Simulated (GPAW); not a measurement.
## Se K-edge XANES of YSe (Fm-3m)

Aim: the near-edge shape at the Se K edge of YSe (Fm-3m), and what the core hole does to it.

Calculated with GPAW 26.7.0; X-ray absorption from dipole matrix elements to empty bands, plane-wave PAW LDA.

**1. The structure**

It takes space group Fm-3m (No. 225, cubic). The conventional cell has a = 5.703 Å, b = 5.703 Å, c = 5.703 Å, α = 90.00°, β = 90.00°, γ = 90.00°. Nearest to Y lie 6 Se at 2.85 Å. Se has 6 Y at 2.85 Å nearest. Farther neighbours and most contacts between anions are not listed.

Structure file:

```
Y Se
1.0
     0.00000    2.85150    2.85150
     2.85150    0.00000    2.85150
     2.85150    2.85150    0.00000
Y Se
1 1
Direct
  0.50000 0.50000 0.50000
  0.00000 0.00000 0.00000
```

**2. Ground state of the crystal**

The ground state comes first: it tells whether the system has a gap, which decides how the excited electron is treated.

Contents of scf.py:

```python
import numpy as np
from ase import Atoms
from ase.parallel import parprint, paropen
from gpaw import GPAW, PW, FermiDirac, Mixer, MixerDif, setup_paths
from gpaw.test import gen
setup_paths.insert(0, '.')
gen('Se', name='nch1s', xcname='LDA', corehole=(1, 0, 0), write_xml=True)
from gpaw.mpi import world
world.barrier()

atoms = Atoms('YSe',
    cell=[[0, 2.8515, 2.8515],
     [2.8515, 0, 2.8515],
     [2.8515, 2.8515, 0]],
    scaled_positions=[[0.5, 0.5, 0.5],
     [0, 0, 0]],
    pbc=True)
atoms.calc = calc = GPAW(legacy_gpaw=True, mode=PW(430), xc='LDA', setups={1: 'nch1s'},
    kpts={'size': (8, 8, 8), 'gamma': True}, occupations=FermiDirac(0.05),
    charge=0, mixer=Mixer(0.1, 5, 50), maxiter=150,
    convergence={'density': 0.0001}, txt='scf.txt')
energy = atoms.get_potential_energy() + calc.get_reference_energy()
ef = calc.get_fermi_level()
out = dict(energy=energy, fermi=ef, forces=atoms.get_forces().tolist())
parprint(f'all-electron energy {energy:.4f} eV, Fermi level {ef:.4f} eV')
ev = np.array([[calc.get_eigenvalues(k, s) for k in range(len(calc.get_ibz_k_points()))] for s in range(calc.get_number_of_spins())])
out['homo'], out['lumo'], out['counts'] = ev[ev < ef].max(), ev[ev > ef].min(), sorted(set((ev < ef).sum((0, 2)).tolist()))
out['filled'] = (ev[:, 0] < ef).sum(1).tolist()
import json
with paropen('out.json', 'w') as f:
    json.dump(out, f)
```

Launch:

```sh
$ OMP_NUM_THREADS=1 mpirun -n 4 gpaw python scf.py
```

Numbers of over 12 decimals in the logs are rounded to 6 here.

The program printed:

```text
Input parameters:
  convergence: {density: 0.0001}
  kpts: {gamma: True,
         size: (8, 8, 8)}
  maxiter: 150
  mixer: {backend: pulay,
          beta: 0.1,
          method: separate,
          nmaxold: 5,
          weight: 50}
  mode: {ecut: 430.0,
         name: pw}
  occupations: {fixmagmom: False,
                name: fermi-dirac,
                width: 0.05}
  setups: {1: nch1s}

Initialize ...

[... PAW data sets ...]

Reference energy: -158005.060058  # eV

Spin-paired calculation

[... convergence settings ...]
Symmetries present (total): 48
  [... symmetry matrices ...]

512 k-points: 8 x 8 x 8 Monkhorst-Pack grid + [1/16,1/16,1/16]
29 k-points in the irreducible part of the Brillouin zone
       k-points in crystal coordinates                weights
   0:     0.00000000    0.00000000    0.00000000          1/512
   1:     0.12500000    0.12500000    0.00000000          6/512
   2:     0.12500000    0.12500000    0.12500000          8/512
   3:     0.25000000    0.12500000    0.12500000         12/512
   4:     0.25000000    0.25000000    0.00000000          6/512
   5:     0.25000000    0.25000000    0.12500000         24/512
   6:     0.25000000    0.25000000    0.25000000          8/512
   7:     0.37500000    0.25000000   -0.37500000         24/512
   8:     0.37500000    0.25000000    0.12500000         24/512
   9:     0.37500000    0.25000000    0.25000000         24/512
          ...
  28:     0.50000000    0.50000000    0.50000000          4/512

Wave functions: Plane wave expansion
  Cutoff energy: 430.000 eV
  Number of coefficients (min, max): 923, 960
  Pulay-stress correction: 0.000000 eV/Ang^3 (de/decut=0.000000)
  Using FFTW library
  Wavefunction extrapolation:
    Improved wavefunction reuse through dual PAW basis

Occupation numbers: Fermi-Dirac:
  width: 0.0500  # eV

Eigensolver
   Davidson(niter=2)

Densities:
  Coarse grid: 20*20*20 grid
  Fine grid: 40*40*40 grid
  Total Charge: 0.000000

Density mixing:
  Method: separate
  Backend: pulay
  Linear mixing parameter: 0.1
  old densities: 5
  Width of damping distribution: 1.1
  Damping of long wavelength oscillations: 50

[... Hamiltonian set-up ...]
Number of atoms: 2
Number of atomic orbitals: 17
Number of bands in calculation: 15
Number of valence electrons: 17
Bands to converge: occupied

... initialized

Initializing position-dependent things.

Density initialized from atomic densities
Creating initial wave functions:
  15 bands from LCAO basis set

                Y

       Se

Atomic positions and initial magnetic moments

Positions:
   0 Y      2.851500    2.851500    2.851500    ( 0.0000,  0.0000,  0.0000)
   1 Se     0.000000    0.000000    0.000000    ( 0.0000,  0.0000,  0.0000)

Unit cell:
           periodic     x           y           z      points  spacing
  1. axis:    yes    0.000000    2.851500    2.851500    20     0.1646
  2. axis:    yes    2.851500    0.000000    2.851500    20     0.1646
  3. axis:    yes    2.851500    2.851500    0.000000    20     0.1646

  Lengths:   4.032630   4.032630   4.032630
  Angles:   60.000000  60.000000  60.000000

Effective grid spacing dv^(1/3) = 0.1796

iter:   1   -13.285904
iter:   2   -13.261809   -1.72  -1.37
iter:   3   -13.205689   -2.03  -1.43
iter:   4   -13.205115   -3.53  -1.75
iter:   5   -13.205503c  -3.22  -1.76
iter:   6   -13.204995c  -3.79  -2.51
iter:   7   -13.204802c  -4.55  -3.10
iter:   8   -13.204746c  -4.97  -3.05
iter:   9   -13.204749c  -5.78  -3.69
iter:  10   -13.204753c  -6.45  -3.66
iter:  11   -13.204749c  -6.92  -4.06c
iter:  12   -13.204750c  -7.93c -4.79c

Converged after 12 iterations.

Dipole moment: (-0.000000, -0.000000, -0.000000) |e|*Ang

Energy contributions relative to reference atoms: (reference = -158005.060058)

Kinetic:        +11.691418
Potential:      -10.413776
External:        +0.000000
XC:             -14.237233
Entropy (-ST):   -0.011854
Local:           -0.239232
SIC:             +0.000000
--------------------------
Free energy:    -13.210677
Extrapolated:   -13.204750

Showing only first 2 kpts
 Kpt  Band  Eigenvalues  Occupancy
  0     6      6.30688    2.00000
  0     7      6.30688    2.00000
  0     8      9.04420    1.97760
  0     9      9.04420    1.97760

  1     6      5.99371    2.00000
  1     7      5.99371    2.00000
  1     8      8.63804    1.99999
  1     9      9.82655    0.00003

Fermi level: 9.26823

No gap
No difference between direct/indirect transitions

Forces in eV/Ang:
  0 Y     0.00000    0.00000   -0.00000
  1 Se    0.00000    0.00000   -0.00000
Scalar-relativistic atomic LDA calculation for Se (Selenium, Z=34)
Core hole in 1s state (1s occupation: 2.0)
600 radial gridpoints.
|------------------------------------------------|
|------------------------------------------------|
[... the atom generator's iteration count ...]

Energy contributions:
-------------------------
Kinetic:    +2473.673807
XC:           -84.568572
Potential:  -4815.191637
-------------------------
Total:      -2426.086403

state      eigenvalue         ekin         rmax
-----------------------------------------------
1s^2.0 :  -458.454063   585.610500        0.029
2s^2.0 :   -58.944272   113.958427        0.165
2p^6.0 :   -51.926385   111.024402        0.132
3s^2.0 :    -7.811225    26.858720        0.503
3p^6.0 :    -5.612216    24.321149        0.500
3d^10.0:    -1.962010    19.216000        0.451
4s^2.0 :    -0.642093     3.714776        1.502
4p^4.0 :    -0.244602     2.288913        1.798
-----------------------------------------------
(units: Bohr and Hartree)

Generating PAW setup
Kinetic energy of the core from tauc = 2487.595922
Cutoffs:
rc(s)=1.600
rc(p)=1.900
rc(d)=1.600
rc(vbar)=1.440
rc(comp)=1.600
rc(nct)=1.900

Kinetic energy of the core states: 2457.088603
Charge: 0.0
Core electrons: 28.0
Valence electrons: 6.0
Pseudo-core charge: 1.089569
Shape function alpha=3.906
Pseudo-electron charge 7.390631
state    eigenvalue         norm
--------------------------------
4s(2) :    -0.642093     1.095786
*s    :     0.357907
4p(4) :    -0.244602     1.027373
*p    :     0.755398
*d    :     0.000000
--------------------------------

Diagonalizing with gridspacing h=0.050

state   all-electron     PAW
-------------------------------
4s:      -0.642093    -0.642657
4p:      -0.244602    -0.244988
*d:                    0.040490
*f:                    0.073581
-------------------------------
all-electron energy -158018.2648 eV, Fermi level 9.2682 eV
```

Run time: 4.1 s. Hardware: 4 MPI ranks of Arm Neoverse V2, shared host; peak memory 0.16 GiB; 16 s of CPU time.

The mesh shows no gap, so the system is treated as a metal and the core electron is put at the Fermi level (neutral cell).

**3. Spectrum without a core hole, Se atom 2**

Without a hole the spectrum is the empty density of states of the right symmetry on the absorber, weighted by matrix elements. It needs only the small cell and serves as the baseline. The data set with a hole of occupation 0 only carries the core orbital.

The absorber has 6 Y at 2.85 Å (octahedral, site symmetry m-3m).

Contents of xas.py:

```python
import numpy as np
from ase import Atoms
from ase.parallel import parprint, paropen
from gpaw import GPAW, PW, FermiDirac, Mixer, MixerDif, setup_paths
from gpaw.test import gen
setup_paths.insert(0, '.')
gen('Se', name='nch1s', xcname='LDA', corehole=(1, 0, 0), write_xml=True)
from gpaw.mpi import world
world.barrier()

atoms = Atoms('YSe',
    cell=[[0, 2.8515, 2.8515],
     [2.8515, 0, 2.8515],
     [2.8515, 2.8515, 0]],
    scaled_positions=[[0.5, 0.5, 0.5],
     [0, 0, 0]],
    pbc=True)
atoms.calc = calc = GPAW(legacy_gpaw=True, mode=PW(430), xc='LDA', setups={1: 'nch1s'},
    kpts={'size': (10, 10, 10), 'gamma': True}, occupations=FermiDirac(0.1),
    charge=0, mixer=Mixer(0.1, 5, 50), maxiter=150,
    convergence={'density': 0.0001}, txt='scf.txt')
energy = atoms.get_potential_energy() + calc.get_reference_energy()
ef = calc.get_fermi_level()
out = dict(energy=energy, fermi=ef, forces=atoms.get_forces().tolist())
parprint(f'all-electron energy {energy:.4f} eV, Fermi level {ef:.4f} eV')
ev = np.array([[calc.get_eigenvalues(k, s) for k in range(len(calc.get_ibz_k_points()))] for s in range(calc.get_number_of_spins())])
out['homo'], out['lumo'], out['counts'] = ev[ev < ef].max(), ev[ev > ef].min(), sorted(set((ev < ef).sum((0, 2)).tolist()))
out['filled'] = (ev[:, 0] < ef).sum(1).tolist()

from ase.units import Ha
from gpaw.xas import dipole_matrix_elements
nb = int(calc.get_number_of_electrons() / 2) + 36
top = nb
nscf = calc.fixed_density(kpts={'size': (6, 6, 6), 'gamma': True},
    convergence={'eigenstates': 1.0}, txt='nscf.txt')
nscf.diagonalize_full_hamiltonian(nbands=nb)
cell = atoms.cell.array
ops = [cell.T @ U.T @ np.linalg.inv(cell.T) for U in nscf.wfs.kd.symmetry.op_scc]
E = np.arange(-25, 34, 0.1)
fwhm = np.interp(E, [4, 25], [2.33, 3.5])
Y, X, zero, highest = 0, 0, 1e9, 1e9
for spin in range(nscf.get_number_of_spins()):
    wfs = nscf.wfs
    A = dipole_matrix_elements(wfs.setups[1])
    eps = np.zeros((wfs.kd.nibzkpts, nb))
    d = np.zeros((3, A.shape[1], wfs.kd.nibzkpts, nb), complex)
    for kpt in wfs.kpt_u:
        if kpt.s == spin and 1 in kpt.P_ani:
            eps[kpt.k] = kpt.eps_n * Ha
            d[:, :, kpt.k] = (kpt.weight * wfs.nspins / 2) ** 0.5 * np.inner(A, kpt.P_ani[1])
    world.sum(eps)
    world.sum(d)
    T = np.einsum('amkn,bmkn->abkn', d, d.conj()).real
    T = sum(np.einsum('ai,ijkn,bj->abkn', R, T, R) for R in ops) / len(ops)
    empty = eps > ef
    zero, highest = min(zero, eps[empty].min()), min(highest, eps[:, top - 1].min())
    lines = [(eps, T, empty)] if spin == 0 else lines + [(eps, T, empty)]
for eps, T, empty in lines:
    f = np.einsum('aakn->akn', T).reshape(3, -1)
    x = eps.ravel() - zero
    w = np.interp(x, E, fwhm) / 2.35482
    g = np.exp(-0.5 * ((E[:, None] - x) / w) ** 2) / (w * (2 * np.pi) ** 0.5)
    Y = Y + (f * empty.ravel()) @ g.T
    X = X + (f * ~empty.ravel()) @ g.T
out.update(E=E.round(2).tolist(), xas=Y.tolist(), xes=X.tolist(), zero=zero, valid=highest - zero, nk=len(eps), nb=nb)
for i in range(0, len(E), 10):
    parprint(f'{E[i]:7.2f}', *(f'{v:10.3e}' for v in Y[:, i]))
import json
with paropen('out.json', 'w') as f:
    json.dump(out, f)
```

Launch:

```sh
$ OMP_NUM_THREADS=1 mpirun -n 4 gpaw python xas.py
```

The program printed:

```text
Input parameters:
  convergence: {density: 0.0001}
  kpts: {gamma: True,
         size: (10, 10, 10)}
  maxiter: 150
  mixer: {backend: pulay,
          beta: 0.1,
          method: separate,
          nmaxold: 5,
          weight: 50}
  mode: {ecut: 430.0,
         name: pw}
  occupations: {fixmagmom: False,
                name: fermi-dirac,
                width: 0.1}
  setups: {1: nch1s}

Initialize ...

[...]
*p    :     0.755398
*d    :     0.000000
--------------------------------

Diagonalizing with gridspacing h=0.050

state   all-electron     PAW
-------------------------------
4s:      -0.642093    -0.642657
4p:      -0.244602    -0.244988
*d:                    0.040490
*f:                    0.073581
-------------------------------
all-electron energy -158018.2716 eV, Fermi level 9.3045 eV
[...]
32.00  8.532e-08  8.532e-08  8.532e-08
  33.00  7.586e-08  7.586e-08  7.586e-08
[key lines of the parts left out:]
Converged after 12 iterations.
Dipole moment: (-0.000000, -0.000000, -0.000000) |e|*Ang
Free energy:    -13.228725
Fermi level: 9.30447
```

Run time: 12 s. Hardware: 4 MPI ranks; peak memory 0.27 GiB.

The Se K spectrum, Se atom 2, no core hole (energy from the lowest empty level; intensity scaled to a mean of 1 over the first 20 eV):

```
E (eV)  intensity
  -2.0       0.01
  -1.0       0.11
   0.0       0.35
   1.0       0.68
   2.0       1.03
   3.0       1.14
   4.0       1.05
   5.0       1.20
   6.0       1.66
   7.0       1.96
   8.0       1.75
   9.0       1.21
  10.0       0.79
  11.0       0.66
  12.0       0.66
  13.0       0.60
  14.0       0.62
  15.0       0.79
  16.0       0.95
  17.0       0.95
  18.0       0.83
  19.0       0.79
  20.0       0.85
  21.0       0.89
  22.0       0.88
  23.0       0.96
  24.0       1.14
  25.0       1.29
  26.0       1.27
  27.0       1.15
  28.0       1.01
  29.0       0.93
  30.0       0.92
  31.0       0.91
  32.0       0.84
```

Main maxima below 30 eV (height): 2.8 eV (1.15), 7.2 eV (1.96), 16.4 eV (0.97) and 25.4 eV (1.30). A K edge sees empty p states; the first features are Se p mixed into the empty d states of the Y neighbours, and the broad ones above probably into the cations' higher empty bands.

The same matrix elements for filled bands give the Se K emission of Se atom 2 (ground-state approximation; energy from the lowest empty level, largest value 1):

```
E (eV)  emission
-24.00      0.00
-23.25      0.00
-22.50      0.00
-21.75      0.00
-21.00      0.00
-20.25      0.00
-19.50      0.00
-18.75      0.00
-18.00      0.00
-17.25      0.00
-16.50      0.00
-15.75      0.00
-15.00      0.00
-14.25      0.00
-13.50      0.00
-12.75      0.00
-12.00      0.00
-11.25      0.00
-10.50      0.00
 -9.75      0.00
 -9.00      0.01
 -8.25      0.05
 -7.50      0.16
 -6.75      0.40
 -6.00      0.73
 -5.25      0.98
 -4.50      0.92
 -3.75      0.59
 -3.00      0.25
 -2.25      0.08
 -1.50      0.04
 -0.75      0.03
  0.00      0.02
  0.75      0.01
  1.50      0.00
  2.25      0.00
  3.00      0.00
```

Emission maxima: -5.0 eV (1.00).

**4. Reference energy of the supercell**

The photon energy needs a difference of total energies, so the cell and mesh of the coming hole run are first run without a hole.

scf.py: that of step 2 with these lines changed.

```diff
@@ -10,11 +10,21 @@
 
-atoms = Atoms('YSe',
-    cell=[[0, 2.8515, 2.8515],
-     [2.8515, 0, 2.8515],
-     [2.8515, 2.8515, 0]],
-    scaled_positions=[[0.5, 0.5, 0.5],
-     [0, 0, 0]],
+atoms = Atoms('Y6Se6',
+    cell=[[-5.703, -2.8515, -2.8515],
+     [5.703, -2.8515, -2.8515],
+     [-2.8515, -5.703, 2.8515]],
+    scaled_positions=[[0.25, 0.75, 0],
+     [0.75, 0.25, 0],
+     [0.58333333, 0.75, 0.33333333],
+     [0.08333333, 0.25, 0.33333333],
+     [0.91666667, 0.75, 0.66666667],
+     [0.41666667, 0.25, 0.66666667],
+     [0, 0, 0],
+     [0.5, 0.5, 0],
+     [0.33333333, 0, 0.33333333],
+     [0.83333333, 0.5, 0.33333333],
+     [0.66666667, 0, 0.66666667],
+     [0.16666667, 0.5, 0.66666667]],
     pbc=True)
-atoms.calc = calc = GPAW(legacy_gpaw=True, mode=PW(430), xc='LDA', setups={1: 'nch1s'},
-    kpts={'size': (8, 8, 8), 'gamma': True}, occupations=FermiDirac(0.05),
+atoms.calc = calc = GPAW(legacy_gpaw=True, mode=PW(430), xc='LDA', setups={6: 'nch1s'},
+    kpts={'size': (3, 3, 3), 'gamma': True}, occupations=FermiDirac(0.1),
     charge=0, mixer=Mixer(0.1, 5, 50), maxiter=150,
```

Launch:

```sh
$ OMP_NUM_THREADS=1 mpirun -n 4 gpaw python scf.py
```

The program printed:

```text
Input parameters:
  convergence: {density: 0.0001}
  kpts: {gamma: True,
         size: (3, 3, 3)}
  maxiter: 150
  mixer: {backend: pulay,
          beta: 0.1,
          method: separate,
          nmaxold: 5,
          weight: 50}
  mode: {ecut: 430.0,
         name: pw}
  occupations: {fixmagmom: False,
                name: fermi-dirac,
                width: 0.1}
  setups: {6: nch1s}

Initialize ...

[...]
4s(2) :    -0.642093     1.095786
*s    :     0.357907
4p(4) :    -0.244602     1.027373
*p    :     0.755398
*d    :     0.000000
--------------------------------

Diagonalizing with gridspacing h=0.050

state   all-electron     PAW
-------------------------------
4s:      -0.642093    -0.642657
4p:      -0.244602    -0.244988
*d:                    0.040490
*f:                    0.073581
-------------------------------
all-electron energy -948109.6657 eV, Fermi level 9.2514 eV
[key lines of the parts left out:]
Converged after 21 iterations.
Dipole moment: (-0.000000, -0.000000, 0.000000) |e|*Ang
Free energy:    -79.388772
Fermi level: 9.25136
```

The job ended after 39 s (4 MPI ranks; peak memory 0.25 GiB).

Reference energy: -948109.666 eV with the cores included.

[end of part 1 of 2]

[Banner, clock and machine lines of the logs are left out without a mark of their own.]

[Logs are printed without paths, hosts, clocks, repeated set-up lines and the standing remarks that a program may print on its own settings, such as how far it seeks lower states.]

[Hosts, paths, dates, database ids (printed as entryN), source tags and the programs' standing remarks are cut or masked in the printed files.]

[Lists of maxima count a maximum above −3 eV only where it reaches 4 % of the highest in the window and stands out from its surroundings by 2 % of it (1.5 % where it reaches 55 %); shoulders and weaker maxima are passed over, and of the rest the first, up to two pre-edge ones and the few strongest are named.]
